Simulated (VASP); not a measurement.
# Valence-level splitting and top-level orbital in a stretched (110) GaAs layer, from (001) and (111) deformation potentials

A GaAs layer stretched in the (110) plane has three valence levels at Γ, each twofold. Their spacing decides which levels hold the holes, and the p orbital that dominates the top one decides the polarisation of light at the direct gap. Can both be foretold for 1.5 % biaxial strain from layers strained in the (001) and (111) planes? The first attempt below contains an error, which a limiting case exposes and which is then corrected.

## Strain and orbitals

| quantity | symbol | value | unit | origin |
| --- | --- | --- | --- | --- |
| spin-orbit splitting of the unstrained crystal | Δ_0 | 0.3184 | eV | computed [1] |
| strain along the normal [110] of the case to be predicted | ε_⊥^* | −0.7810 | % | computed [2] |
| imposed in-plane strain of the case to be predicted | ε_∥^* | 1.5 | % | imposed in the run |

[1] Computed: VASP 6.6.1, plane waves and PAW, TB-mBJ potential with spin-orbit coupling, on cells and atoms relaxed with LDA.

[2] Computed: VASP 6.6.1, plane waves and PAW, LDA, atoms relaxed at each strain.

Let ε∥ be the strain in the plane, ε⊥ the strain along its normal, and δ = ε⊥ − ε∥. In cube axes the (110) layer has

ε_zz = ε∥, ε_xx = ε_yy = (ε⊥ + ε∥)/2, ε_xy = δ/2.

The starting point is the orbital Hamiltonian of Pikus and Bir, linear in strain and restricted to the three p orbitals of the valence top. Measured from the mean level, its diagonal term for the z orbital is

2b[ε_zz − (ε_xx + ε_yy)/2],

with the x and y terms following by exchange of axes. The off-diagonal term between x and y is √3 d ε_xy. For the (110) layer this matrix is diagonal in orbitals along [001], [110] and [1−10]:

E₀₀₁ = −bδ

E₁₁₀ = ½(b + √3 d)δ

E₁₋₁₀ = ½(b − √3 d)δ

## b from the (001) rows

Under (001) strain the orbital along the normal shifts by 2bδ and the two in-plane orbitals by −bδ. The heavy-hole level contains only the in-plane pair, and spin-orbit coupling raises it by Δ₀/3. Its height above the mean of the three levels is therefore

h = Δ₀/3 − bδ.

If Δ₀ is the same in two rows of opposite strain, it cancels from their difference.

Biaxial (001) rows: depth of the second and third valence levels at Γ below the top; δ = ε⊥ − ε∥ (computed: VASP 6.6.1, plane waves and PAW, TB-mBJ potential with spin-orbit coupling, on cells and atoms relaxed with LDA; strains from the relaxation):

| ε∥ (%) | ε⊥ (%) | δ (%) | v₂ (eV) | v₃ (eV) |
| --- | --- | --- | --- | --- |
| −1.0 | 0.905 | 1.905 | 0.0695 | 0.3715 |
| 1.0 | −0.924 | −1.924 | 0.0833 | 0.3703 |

The mean lies (v₂ + v₃)/3 below the top. The heavy hole is the top level under compression (c) and the second under tension (t):

h⁽ᶜ⁾₀₀₁ = (0.0695 + 0.3715)/3 = 0.1470 eV

h⁽ᵗ⁾₀₀₁ = (0.0833 + 0.3703)/3 − 0.0833 = 0.06790 eV

With δ in per cent, a factor of 100 enters:

b = −100 × (0.1470 − 0.06790)/(1.905 + 1.924) = −2.066 eV

## d from the (111) rows

Under (111) strain the orbital along the normal shifts by (2/√3)dδ, so that h = Δ₀/3 − dδ/√3. The atoms were relaxed, so d includes the effect of the displacement between the two sublattices.

Biaxial (111) rows: depth of the second and third valence levels at Γ below the top; δ = ε⊥ − ε∥ (computed: VASP 6.6.1, plane waves and PAW, TB-mBJ potential with spin-orbit coupling, on cells and atoms relaxed with LDA; strains from the relaxation):

| ε∥ (%) | ε⊥ (%) | δ (%) | v₂ (eV) | v₃ (eV) |
| --- | --- | --- | --- | --- |
| −1.0 | 0.472 | 1.472 | 0.0766 | 0.3790 |
| 1.0 | −0.466 | −1.466 | 0.0848 | 0.3703 |

h⁽ᶜ⁾₁₁₁ = (0.0766 + 0.3790)/3 = 0.1519 eV

h⁽ᵗ⁾₁₁₁ = (0.0848 + 0.3703)/3 − 0.0848 = 0.06690 eV

d = −100 × √3 × (0.1519 − 0.06690)/(1.472 + 1.466) = −5.011 eV

## The (110) layer, first attempt

The shear measure of the layer is

δ* = −0.7810 − 1.500 = −2.281 %

and the orbital shifts are

E₀₀₁ = −(−2.066) × (−2.281)/100 = −0.04713 eV

E₁₁₀ = (−2.066 − √3 × 5.011) × (−2.281)/200 = 0.1226 eV

E₁₋₁₀ = (−2.066 + √3 × 5.011) × (−2.281)/200 = −0.07542 eV

In an isotropic crystal, where d = √3 b, the first and third would be equal; their separation comes from the anisotropy of the deformation potentials.

Spin-orbit coupling dropped out of b and d, and the orbitals now have definite energies. The top level is the orbital along [110], the second the one along [001], and the second lies below the top by

v₂* = |0.1226 − (−0.04713)| = 0.170 eV.

## A check at zero strain

When δ goes to zero, all three orbital energies vanish and the three levels coincide. In the unstrained crystal, however, the third level lies Δ₀ = 0.3184 eV below the other two. The recipe fails in the simplest case.

The fault is in the last step. Δ₀ cancelled from a difference between two heavy-hole levels, but it does not cancel from the spacing of levels within one layer. Spin-orbit coupling mixes the orbitals, and the 0.170 eV between the upper two is comparable with the coupling, so the mixing cannot be neglected.

## The levels with spin-orbit coupling

With suitable spins and phases, the coupling puts −t between every pair of the three orbitals:

t = Δ₀/3 = 0.3184/3 = 0.1061 eV

At zero strain this matrix has the levels t, t and −2t, which restores the splitting Δ₀. For two orbitals of equal energy E, their antisymmetric combination lies at E + t, which is the heavy-hole law used above.

The levels λ of the strained layer obey

λ³ − (E₀₀₁ + E₁₁₀ + E₁₋₁₀)λ² + c₁λ − c₀ = 0.

The sum in the second term is zero apart from rounding. The coefficients are

c₁ = E₀₀₁E₁₁₀ + E₀₀₁E₁₋₁₀ + E₁₁₀E₁₋₁₀ − 3t²

= (−0.04713) × 0.1226 + (−0.04713) × (−0.07542) + 0.1226 × (−0.07542) − 3 × 0.1061² = −0.04524 eV²

c₀ = E₀₀₁E₁₁₀E₁₋₁₀ − t²(E₀₀₁ + E₁₁₀ + E₁₋₁₀) − 2t³

= (−0.04713) × 0.1226 × (−0.07542) − 0.1061² × (−0.04713 + 0.1226 − 0.07542) − 2 × 0.1061³ = −0.001954 eV³

Three real roots that sum to zero can be written as λₖ = p cos(φ − 2πk/3), with

p = 2√(−c₁/3) = 2 × √(0.04524/3) = 0.2456 eV

φ = ⅓ arccos(4c₀/p³) = ⅓ arccos(−4 × 0.001954/0.2456³) = 0.7089 rad

The levels, measured from their mean, are

λ₀ = 0.2456 × cos(0.7089) = 0.1864 eV

λ₁ = 0.2456 × cos(0.7089 − 2π/3) = 0.04525 eV

λ₂ = 0.2456 × cos(0.7089 − 4π/3) = −0.2317 eV

The corrected depths below the top are

v₂* = 0.1864 − 0.04525 = 0.141 eV

v₃* = 0.1864 + 0.2317 = 0.4181 eV

Each row of the matrix equation makes an orbital's amplitude in the top level proportional to 1/(λ₀ − Eᵢ − t). Squaring these and scaling their sum to one gives the shares:

Shares of the three p orbitals in the top level (squared components of the eigenvector, each proportional to 1/(λ₀ − E_i − t)²) (arithmetic):

| orbital | share |
| --- | --- |
| [001] | 0.09 |
| [110] | 0.85 |
| [1−10] | 0.06 |

The orbital along the layer normal [110] dominates the top level. Light emitted when a conduction electron at Γ drops into this level is therefore polarised mainly along the normal and travels mostly within the layer.

## Against the full calculation

| step | symbol | value | unit |
| --- | --- | --- | --- |
| heavy-hole level above the mean of the three levels, compressed (001) row (it is the top level) | h^(c)_001 | 0.1470 | eV |
| the same, stretched (001) row (it is the second level) | h^(t)_001 | 0.06790 | eV |
| shear deformation potential b | b | −2.066 | eV |
| heavy-hole level above the mean of the three levels, compressed (111) row (it is the top level) | h^(c)_111 | 0.1519 | eV |
| the same, stretched (111) row (it is the second level) | h^(t)_111 | 0.06690 | eV |
| shear deformation potential d | d | −5.011 | eV |
| shear measure of the (110) layer | δ^* | −2.281 | % |
| shift of the p orbital along [001] | E_001 | −0.04713 | eV |
| shift of the p orbital along the normal [110] | E_110 | 0.1226 | eV |
| shift of the p orbital along [1−10] | E_11̄0 | −0.07542 | eV |
| size of the spin-orbit coupling; the matrix element between any two of the three orbitals is −t | t | 0.1061 | eV |
| coefficient of λ in the secular cubic | c_1 | −0.04524 | eV² |
| constant term of the cubic, the determinant | c_0 | −0.001954 | eV³ |
| amplitude of the trigonometric solution (the three shifts sum to zero) | p | 0.2456 | eV |
| angle | φ | 0.7089 | rad |
| top level, from the mean | λ_0 | 0.1864 | eV |
| second level, from the mean | λ_1 | 0.04525 | eV |
| third level, from the mean | λ_2 | −0.2317 | eV |
| depth of the second level | v_2^* | 0.141 | eV |
| depth of the third level | v_3^* | 0.4181 | eV |

| quantity | by hand | reference | unit | hand value less reference |
| --- | --- | --- | --- | --- |
| depth of the second valence level | 0.141 | 0.136 (a) | eV | +0.0050 (+3.7 %) |
| depth of the third valence level | 0.4181 | 0.4095 (a) | eV | +0.0086 (+2.1 %) |

(a) Full calculation of the (110) layer, as in [1].

The reference is a direct calculation of the strained (110) crystal with the same potential and spin-orbit coupling. Only the two strains of that crystal entered the estimate, so the comparison tests the tensor form and the linearity in strain, not the accuracy of b and d for real GaAs. Both depths come out slightly too large, by 3.7 % and 2.1 %. The splitting can thus be foretold to within a few per cent. The dominance of the [110] orbital follows from the same matrix; the comparison tests the depths, not the shares.

The rows themselves point to a cause. With Δ₀ held at its unstrained value, the strain shift of the heavy hole is the distance of h from t. For (001) it is 0.0409 eV under compression and 0.0382 eV under tension; for (111) it is 0.0458 and 0.0392 eV. A linear law would make each pair nearly equal. Tension thus calls for a b roughly 4 % and a d roughly 8 % smaller in size than the averages used here.

Putting such values into the cubic lowers both depths by about 0.01 eV. The sign is right for both. The size is about that of the miss for the third level, but about twice the miss for the second. The drift of b and d is therefore a likely cause, but not a complete account.

The model describes a uniformly strained crystal at Γ. In a thin quantum well, confinement shifts the levels by different amounts and can change their spacing and mixture. At larger strains the drift of b and d grows.

## The next calculation

The next step would add second-order strain terms to the orbital Hamiltonian. Some of them act under (001) or (111) strain and can be fixed from such layers. Others leave the splitting of both these layers unchanged by symmetry, and need (110) runs at other strains. The layer at 1.5 % would then remain the test.

Measured cost of this study's runs, whether or not they are used above (VASP, GaAs, 2 atoms, cutoff 450 eV), on shared hosts:

| run | level | k-mesh | hardware | runs | wall time |
| --- | --- | --- | --- | --- | --- |
| cell relaxation | LDA | 9×9×9 | 8 MPI ranks of AMD EPYC 7R43 (Zen 3) | 2 | 5.2 to 9.2 s each |
| relaxation of atoms | LDA | 9×9×9 | 2 MPI ranks of AMD EPYC 7R43 (Zen 3) | 21 | 15 to 41 s each |
| SCF and bands | TB-mBJ, spin-orbit | 7×7×7 | 2 MPI ranks of AMD EPYC 7R43 (Zen 3) | 9 | 5.7 to 8.5 min each |
| SCF and bands | r2SCAN, spin-orbit | 7×7×7 | 2 MPI ranks of AMD EPYC 7R43 (Zen 3) | 9 | 7 to 14 min each |
| cell relaxation | LDA | 9×9×9 | 8 MPI ranks of Intel Xeon 6975P-C (Granite Rapids) | 4 | 2.4 to 4.2 s each |
| relaxation of atoms | LDA | 9×9×9 | 2 MPI ranks of Intel Xeon 6975P-C (Granite Rapids) | 33 | 4.6 to 35 s each |
| SCF and bands | TB-mBJ, spin-orbit | 7×7×7 | 2 MPI ranks of Intel Xeon 6975P-C (Granite Rapids) | 18 | 88 s to 6.1 min each |
| SCF and bands | r2SCAN, spin-orbit | 7×7×7 | 2 MPI ranks of Intel Xeon 6975P-C (Granite Rapids) | 18 | 2.5 to 9.8 min each |
